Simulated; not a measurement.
## HfS2 (1T monolayer): band edges against the vacuum level

How far do hybrids and GW move each band edge of HfS2 (1T monolayer) on an absolute scale?

Calculated with an electronic-structure code; density functionals and G0W0, plane waves, PAW, Coulomb interaction cut off across the vacuum.

### Step 1. The starting structure

The cell holds 3 atoms: 1 Hf and 2 S. Its edges and angles: a = 3.656 Å, b = 3.656 Å, c = 29.000 Å, α = 90.0°, β = 90.0°, γ = 120.0°. Vacuum lies along c.

The structure was relaxed with PBE. The runs that relaxed it are not among those shown. Spin-orbit coupling is left out unless a step names it. The default PAW set here is soft_2. Its files were made with PBE. The Coulomb interaction is cut off across the vacuum.

### Step 2. PBE, 6×6×1 mesh

The cheap functional maps the bands first; the places of the edges decide which points the dearer methods must see.

This step: DFT, PBE, plane waves, PAW.

The input, input.yaml:

```yaml
crystal:
  lattice:
    - [3.6556486985, 0.0, 0.0]
    - [-1.8278243492, 3.1658846402, 0.0]
    - [0.0, 0.0, 29.0]
  atoms:
    - { symbol: Hf, position: [0.0, 0.0, 0.5] }
    - { symbol: S, position: [0.3333333333, 0.6666666667, 0.549798938] }
    - { symbol: S, position: [0.6666666667, 0.3333333333, 0.450201062] }
  periodic: [true, true, false]
kpoints:
  mp_grid: { grid: [6, 6, 1] }
  band_path:
    path:
      - [0, 0, 0]
      - [0.5, 0, 0]
      - [0.3333333333333, 0.3333333333333, 0]
      - [0, 0, 0]
    npoints: 10
hamiltonian:
  xc: pbe
scf:
  occupations: { method: fermi_dirac, width: 0.02 }
  n_extra_bands: 5
output:
  eigenvalues: true
  write_density: true
  write_potential: true
  elf: true
  volumetric_format: npy
```

Command:

```bash
> dft run input.yaml --threads 3 --pin off --max-ram 92160MiB --backend cuda --events-out ev --progress --plain --runs-dir out --devices 1 --max-vram 13GiB  # rebuilt from the run's record
```

Numbers of over 12 decimals in the logs are rounded to 6 here.

The program printed:

```text
scf.n_extra_bands = 5 over 19 filled bands (N_el = 38.0): the run solves 24 bands
GPUs: using 1 of 1 available (devices: 1).
Engine: dft, x86_64-unknown-linux-gnu
Pseudopotentials: kind: paw
Pseudopotential: Hf, paw, valence charge 26, recommended cutoff 420 eV (normal), Hf.paw
Pseudopotential: S, paw, valence charge 6, recommended cutoff 420 eV (normal), S.paw
Functional definition: PBE
  parameter kappa = 0.804
  parameter beta = 0.066725
  exchange = pbe_x(kappa = kappa, mu = beta*pi^2/3)
  correlation = pbe_c(beta = beta)
device memory: the entry about to start is reckoned to put 3.7 GiB on a device that reports 46.8 GiB free (of which the cap on the GPU budget leaves the run 13.0 GiB)
GPU FFT provider: cuFFT
GPU libraries: cuBLAS 13.8.2, cuFFT 12.4.0, cuSOLVER 12.3.4
Crystal: 3 atoms, lattice volume = 335.627 Å³
Basis set: ecut = 420 eV, 6433 PW (Γ)
Bands: 24, of which v1, the nominal top of the filled ones, is band 19 counted from 1 (18 counted from 0)
Symmetry: 12 space group operations
Space group: P-3m1 (ITA 164), of the structure as read, at distance tolerance 6.9e-5 Å
k-points: 7 of 36
Non-local potential: Hf, projectors of the file, l = 0: 3, l = 1: 2, l = 2: 2, l = 3: 3
Non-local potential: S, projectors of the file, l = 0: 2, l = 1: 2, l = 2: 2
PAW form: soft (Blöchl's): semilocal exchange-correlation on the pseudo side does not see the compensation charge
PAW one-centre angular grid: Hf, 590 points (default); XC on 64 Gauss nodes
PAW one-centre angular grid: S, 110 points (default); XC on 64 Gauss nodes
Initial density: superposition of atomic densities (neutral atoms: chi_scale 0, normalization atom), corrected by the library's trained network
Initial wavefunctions: pseudopotential atomic-orbital guess
GPU buffer pool allocated for 125000 grid points (all kernels)
GPU transforms: local potential and band sums: pruned to the plane-wave sphere, on 25×25×200
Functional: x = pbe(κ = 0.804, μ = 0.219515), c = pbe(β = 0.066725)
SCF iter   1: F=—  HF=-17530.193507 eV  |F-HF|=—  |Δ(HF+E_count)|=         —  Δρ=6.76e-4  dr2=2.13e-3  ethr=1.77e-3  ⟨swp⟩=12.7  Hψ=1203  notcnv=0
preconditioner: auto → none  [insulator: Δε(μ)=1.303 eV  Ē_g=12.167 eV  σ=0.020 eV  W_gap=1.00  n_scr=16 (ndim 8)  ℏωp=11.1 eV  f_vac=0.779  D(μ)=0.00/eV (n_scr^D=0)  ε∞_Penn≈1.8]
SCF iter   2: F=—  HF=-17530.194829 eV  |F-HF|=—  |Δ(HF+E_count)|=   1.32e-3  Δρ=4.37e-4  dr2=1.26e-3  ethr=5.61e-6  ⟨swp⟩=4.1  Hψ=610  notcnv=0  defer=7
SCF iter   3: F=—  HF=-17530.194924 eV  |F-HF|=—  |Δ(HF+E_count)|=   9.48e-5  Δρ=2.42e-4  dr2=2.89e-4  ethr=3.30e-6  ⟨swp⟩=2.4  Hψ=241  notcnv=0  defer=7
SCF iter   4: F=—  HF=-17530.195187 eV  |F-HF|=—  |Δ(HF+E_count)|=   2.63e-4  Δρ=1.16e-4  dr2=3.30e-5  ethr=7.61e-7  ⟨swp⟩=3.1  Hψ=267  notcnv=0  defer=7
SCF iter   5: F=—  HF=-17530.195440 eV  |F-HF|=—  |Δ(HF+E_count)|=   2.53e-4  Δρ=3.28e-5  dr2=4.13e-6  ethr=8.69e-8  ⟨swp⟩=3.6  Hψ=361  notcnv=0  defer=7
SCF iter   6: F=—  HF=-17530.195466 eV  |F-HF|=—  |Δ(HF+E_count)|=   2.62e-5  Δρ=7.03e-6  dr2=9.32e-8  ethr=2.63e-10  ⟨swp⟩=11.3  Hψ=1030  notcnv=0
SCF iter   7: F=-17530.195467 eV  HF=-17530.195467 eV  |F-HF|=1.46e-8  |Δ(HF+E_count)|=   7.80e-7  Δρ=1.79e-6  dr2=1.07e-8  ethr=2.45e-10  ⟨swp⟩=6.1  Hψ=581  notcnv=0
SCF 1 converged in 7 iterations: F = -17530.195467 eV  dr2 = 1.07e-8
[...]
device memory: the entry about to start is reckoned to put 2.5 GiB on a device that reports 38.2 GiB free (of which the cap on the GPU budget leaves the run 13.0 GiB)
NSCF: frozen V_eff on 31 k-points, pencils in batches of 32, up to order 108
WARN: The output density's exchange-correlation potential varies sharply where the density is thin. Do not read a vacuum level from v_tot or v_xc, or from such a field of the output density. On a cell that repeats whose density bears no net charge and no dipole along the vacuum's axis use v_es (v_loc + v_h of the components); under efield.dipole_correction with no amplitude use v_es + v_field, which holds any externa [...]
SCF converged after 7 iterations
Free energy (F): -17530.195467 eV
Harris-Foulkes:  -17530.195467 eV  (|F-HF|=1.46e-8)
Internal energy: -17530.195467 eV  (E = F + TS)
E sigma→0 (E₀):  -17530.195467 eV
Fermi energy:    -5.756208 eV
--- Per-component energies (eV) ---
  E_band       = -791.778075
  E_kinetic    = 632.967536
  E_local      = -75877.926959  (includes V_loc(G=0)·N_el)
  E_nonlocal   = -1187.031123
  E_hartree    = 37332.277370
  E_xc         = -493.534217
  E_vxc        = -440.001982  (∫ρ·V_xc dr)
  E_paw        = -8127.168430  (= ΣΔE_a)
  E_vpaw       = 1415.670732  (= ΣTr[D̂ρ^β])
  E_aug_tail   = 0.000002  (compensation charges beyond the density's cutoff)
  E_ewald      = 30190.220354
  E_smearing   = -0.000000  (= −TS)
  E_closure    = -0.000000  (closes the sum)
  Σ components = -17530.195467   (vs F -17530.195467, Δ=0.00e0)
--- Band table (eV; the first three rows and the last of 7) ---
  k-point 0: bands = [... 15 lower, -9.0126, -7.2259, -6.4099, -6.4099, -4.3422, -4.3422, -3.5891, -1.0935, ... 1 higher]
  k-point 1: bands = [... 15 lower, -8.8665, -7.8826, -6.9796, -6.8451, -4.4572, -3.5880, -3.0743, -1.5264, ... 1 higher]
  k-point 2: bands = [... 15 lower, -8.8475, -8.7324, -7.4418, -7.2303, -4.9243, -2.7063, -2.4555, -0.7303, ... 1 higher]
  k-point 6: bands = [... 15 lower, -9.7717, -8.2092, -8.2092, -8.1413, -3.6401, -2.7858, -2.7858, -0.5124, ... 1 higher]
```

Wall time 7.8 s (1 × NVIDIA H100 80GB HBM3 (shared by 6 runs) with 3 threads of AMD EPYC 7R13 (Zen 3), shared host); peak memory 0.98 GiB; 12 s of CPU time.

Numbers from this step:

| Quantity | Value |
| --- | --- |
| filled bands | 19 |
| gap | 1.316 eV |
| valence top at | Γ |
| conduction bottom at | M |
| least direct gap | 2.068 eV |
| cell height | 29.00 Å |
| thickness between outer atoms | 2.888 Å |
| ionisation potential (top face) | 6.410 eV |
| electron affinity (top face) | 5.094 eV |

The gap is indirect, with the least direct gap 0.75 eV higher.

Planar mean of the electrostatic potential energy against height above the sheet's middle:

| height above the sheet's middle (Å) | planar mean of the electrostatic potential energy (eV) |
| --- | --- |
| -5.0 | -5.8e-4 |
| -4.5 | -0.00257 |
| -4.0 | -0.0125 |
| -3.5 | -0.0592 |
| -3.0 | -0.293 |
| -2.5 | -1.44 |
| -2.0 | -6.51 |
| -1.5 | -10.9 |
| -1.0 | -12.2 |
| -0.5 | -14.0 |
| 0.0 | -16.1 |
| 0.5 | -14.0 |
| 1.0 | -12.2 |
| 1.5 | -10.9 |
| 2.0 | -6.51 |
| 2.5 | -1.44 |
| 3.0 | -0.293 |
| 3.5 | -0.0592 |
| 4.0 | -0.0125 |
| 4.5 | -0.00257 |
| 5.0 | -5.8e-4 |

### Step 3. HSE06, 6×6×1 mesh

HSE06 mixes in a quarter of exact exchange at short range. Exchange couples all pairs of k points, which makes a full band path dear, so levels are read on the mesh and at chosen points.

This step: DFT, HSE06, plane waves, PAW.

The input, input.yaml:

```yaml
crystal:
  lattice:
    - [3.6556486985, 0.0, 0.0]
    - [-1.8278243492, 3.1658846402, 0.0]
    - [0.0, 0.0, 29.0]
  atoms:
    - { symbol: Hf, position: [0.0, 0.0, 0.5] }
    - { symbol: S, position: [0.3333333333, 0.6666666667, 0.549798938] }
    - { symbol: S, position: [0.6666666667, 0.3333333333, 0.450201062] }
  periodic: [true, true, false]
kpoints:
  mp_grid: { grid: [6, 6, 1] }
  band_path:
    path: [[0.0, 0.0, 0.0], [0.5, 0.0, 0.0], [0.3333333333, 0.3333333333, 0.0]]
    npoints: 1
hamiltonian:
  xc: hse06
scf:
  occupations: { method: fixed }
  n_extra_bands: 5
  convergence: { dr2_threshold: 1.0e-10 }
output:
  eigenvalues: true
```

The program printed:

```text
[...]
GPUs: using 1 of 1 available (devices: 1).
[...]
davidson cushion auto → on  (no smearing: the cushion is to keep the highest requested band from converging to the state above it; pin scf.eigensolver.cushion to override)
[...]
GPU FFT provider: cuFFT
GPU libraries: cuBLAS 13.8.2, cuFFT 12.4.0, cuSOLVER 12.3.4
Crystal: 3 atoms, lattice volume = 335.627 Å³
Basis set: ecut = 420 eV, 6433 PW (Γ)
Bands: 24, of which v1, the nominal top of the filled ones, is band 19 counted from 1 (18 counted from 0)
Symmetry: 12 space group operations
[...]
k-points: 7 of 36
[...]
GPU buffer pool allocated for 125000 grid points (all kernels)
[...]
SCF iter   1: F=—  HF=-17530.189226 eV  |F-HF|=—  |Δ(HF+E_count)|=         —  Δρ=9.05e-4  dr2=3.30e-3  ethr=1.77e-3  ⟨swp⟩=9.7  Hψ=788  notcnv=0
[...]
NSCF: frozen V_eff on 3 k-points
hybrid SCF converged: 2 outer / 15 inner (+3 warm-up), last move |dexx| = 1.90e-6 eV, tail = 8.67e-8 eV
Stability not checked: this state was not tested for a lower state beside it, because the functional holds exact exchange (a hybrid, or Hartree-Fock), whose exchange loop this test does not read (fock_operator; see scf.lower_state_search)
Free energy (F): -17531.880664 eV
Frozen-core exchange: fock
[...]
Internal energy: -17531.880664 eV  (E = F + TS)
E sigma→0 (E₀):  -17531.880664 eV
Fermi energy:    -7.065193 eV
[...]
--- Band table (eV; the first three rows and the last of 7) ---
  k-point 0: bands = [... 15 lower, -9.9384, -7.9416, -7.0652, -7.0652, -4.0302, -4.0302, -3.1886, -0.8265, ... 1 higher]
  k-point 1: bands = [... 15 lower, -9.7870, -8.6327, -7.6561, -7.5406, -4.1789, -3.2244, -2.6624, -1.1889, ... 1 higher]
  k-point 2: bands = [... 15 lower, -9.7362, -9.6425, -8.2089, -7.9704, -4.7014, -2.2251, -1.9731, -0.3472, ... 1 higher]
  k-point 6: bands = [... 15 lower, -10.7773, -9.0589, -9.0589, -9.0245, -3.2559, -2.3425, -2.3425, -0.0820, ... 1 higher]
  the weakly bound empty levels are not read free of the cell's end (exact_exchange)
```

Run time: 27 s. Hardware: 1 × NVIDIA H100 80GB HBM3 (shared by 6 runs) with 3 threads; peak memory 1.5 GiB; 31 s of CPU time.

Numbers from this step:

| Quantity | Value |
| --- | --- |
| gap | 2.165 eV |
| valence top at | Γ |
| conduction bottom at | M |
| least direct gap | 3.035 eV |
| cell height | 29.00 Å |
| thickness between outer atoms | 2.888 Å |
| ionisation potential (top face) | 7.065 eV |
| electron affinity (top face) | 4.900 eV |
| exact-exchange fraction | 0.25 |

The gap stands +0.85 eV against PBE.

### Step 4. PBE0, 6×6×1 mesh

PBE0 keeps its quarter of exact exchange at all distances, which suits crystals with ε∞ near 4 best.

This step: DFT, PBE0, plane waves, PAW.

input.yaml: that of step 3 with these lines changed.

```diff
@@ -16,3 +16,3 @@
 hamiltonian:
-  xc: hse06
+  xc: pbe0
 scf:
@@ -20,3 +20,2 @@
   n_extra_bands: 5
-  convergence: { dr2_threshold: 1.0e-10 }
 output:
```

The program printed:

```text
[...]
GPUs: using 1 of 1 available (devices: 1).
[...]
GPU FFT provider: cuFFT
GPU libraries: cuBLAS 13.8.2, cuFFT 12.4.0, cuSOLVER 12.3.4
Crystal: 3 atoms, lattice volume = 335.627 Å³
Basis set: ecut = 420 eV, 6433 PW (Γ)
Bands: 24, of which v1, the nominal top of the filled ones, is band 19 counted from 1 (18 counted from 0)
Symmetry: 12 space group operations
[...]
k-points: 7 of 36
[...]
k-point 0: bands = [... 15 lower, -10.3477, -8.3248, -7.4107, -7.4107, -3.6870, -3.6870, -2.8310, -0.5385, ... 1 higher]
  k-point 1: bands = [... 15 lower, -10.1928, -9.0157, -8.0158, -7.9142, -3.8342, -2.8635, -2.2950, -0.8405, ... 1 higher]
  k-point 2: bands = [... 15 lower, -10.1443, -10.0474, -8.5803, -8.3504, -4.3610, -1.8540, -1.6007, 0.0103, ... 1 higher]
  k-point 6: bands = [... 15 lower, -11.1974, -9.4555, -9.4555, -9.4225, -2.8984, -1.9681, -1.9681, 0.2894, ... 1 higher]
  the weakly bound empty levels are not read free of the cell's end (exact_exchange)
[key lines of the parts left out:]
Free energy (F): -17529.957132 eV
Fermi energy:    -7.410712 eV
```

Wall time 21 s (1 × NVIDIA H100 80GB HBM3 (shared by 6 runs) with 3 threads); peak memory 1.5 GiB.

This step gave:

- gap: 2.849 eV
- valence top at: Γ
- conduction bottom at: M
- least direct gap: 3.724 eV
- ionisation potential (top face): 7.411 eV
- electron affinity (top face): 4.561 eV

The gap stands +1.53 eV against PBE.

### Step 5. G0W0@PBE, 163 bands, 6×6×1 mesh

G0W0 replaces the xc potential by the self-energy, built once from these orbitals. Only a window of levels is corrected, while the sums run over the empty bands that the input names.

This step: G0W0 on PBE, plane waves, PAW.

input.yaml: that of step 4 with these lines changed.

```diff
@@ -12,11 +12,11 @@
   mp_grid: { grid: [6, 6, 1] }
-  band_path:
-    path: [[0.0, 0.0, 0.0], [0.5, 0.0, 0.0], [0.3333333333, 0.3333333333, 0.0]]
-    npoints: 1
 hamiltonian:
-  xc: pbe0
+  xc: pbe
 scf:
   occupations: { method: fixed }
-  n_extra_bands: 5
-output:
-  eigenvalues: true
+gw:
+  n_empty_bands: 144
+  ecut_chi: 33.0
+  qp_bands: [v2, c2]
+  qp_kpoints: band_edges
+  screening: { model: contour_deformation }
```

The program printed:

```text
GPUs: using 1 of 1 available (devices: 1).
[...]
GPU FFT provider: cuFFT
GPU libraries: cuBLAS 13.8.2, cuFFT 12.4.0, cuSOLVER 12.3.4
Crystal: 3 atoms, lattice volume = 335.627 Å³
Basis set: ecut = 420 eV, 6433 PW (Γ)
Bands: 23, of which v1, the nominal top of the filled ones, is band 19 counted from 1 (18 counted from 0)
Symmetry: 12 space group operations
[...]
k-points: 7 of 36
[...]
1    21     -3.5875   -11.1632    -4.2045   -16.4701  0.7275    -2.4296    -2.4852  root
[...]
6    18     -8.2088   -18.3240     2.9053   -15.1210  0.6902    -8.5106    -8.5064  root
     6    19     -8.1409   -18.0895     2.9906   -14.6820  0.7099    -8.5657    -8.5577  root
     6    20     -3.6396   -10.2412    -4.4547   -15.7625  0.7341    -2.5206    -2.5730  root
     6    21     -2.7853   -10.9791    -4.5238   -16.6104  0.7109    -1.6233    -1.6778  root
[key lines of the parts left out:]
SCF converged after 6 iterations
Free energy (F): -17530.195467 eV
Fermi energy:    -6.409423 eV
```

Run time: 16 s. Hardware: 1 × NVIDIA H100 80GB HBM3 (shared by 6 runs) with 3 threads; peak memory 1.3 GiB.

This step gave:

```
bands summed                                 : 163
plane waves in the screening matrix          : 153
G0W0 gap on the mesh                         : 2.431 eV
k of the valence top                         : 0, 0, 0
k of the conduction bottom                   : 0, -0.5, 0
starting gap on the mesh                     : 1.315 eV
least direct G0W0 gap on the computed points : 3.321 eV
```

The gap on the mesh goes from 1.32 eV to 2.43 eV, a correction of +1.12 eV. Between the two edge states, bare exchange in place of the xc potential would open the gap by 6.66 eV, and correlation takes back 5.54 eV.

(Continued in part 2 of 2.)

[Paths, hosts, dates, memory and timing lines, banners, echoed tables and standing remarks are left out of the program output.]

[Logs are printed without paths, hosts, clocks, repeated set-up lines and the standing remarks that a program may print on its own settings, such as how far it seeks lower states.]

[Runs of the session that timed out or met a known fault of the program may be left out.]

[Cells called generated may have been cut or substituted from an entry of the Crystallography Open Database or the Materials Project.]

[Hosts, paths, dates, database ids (printed as entryN), source tags and the programs' standing remarks are cut or masked in the printed files.]
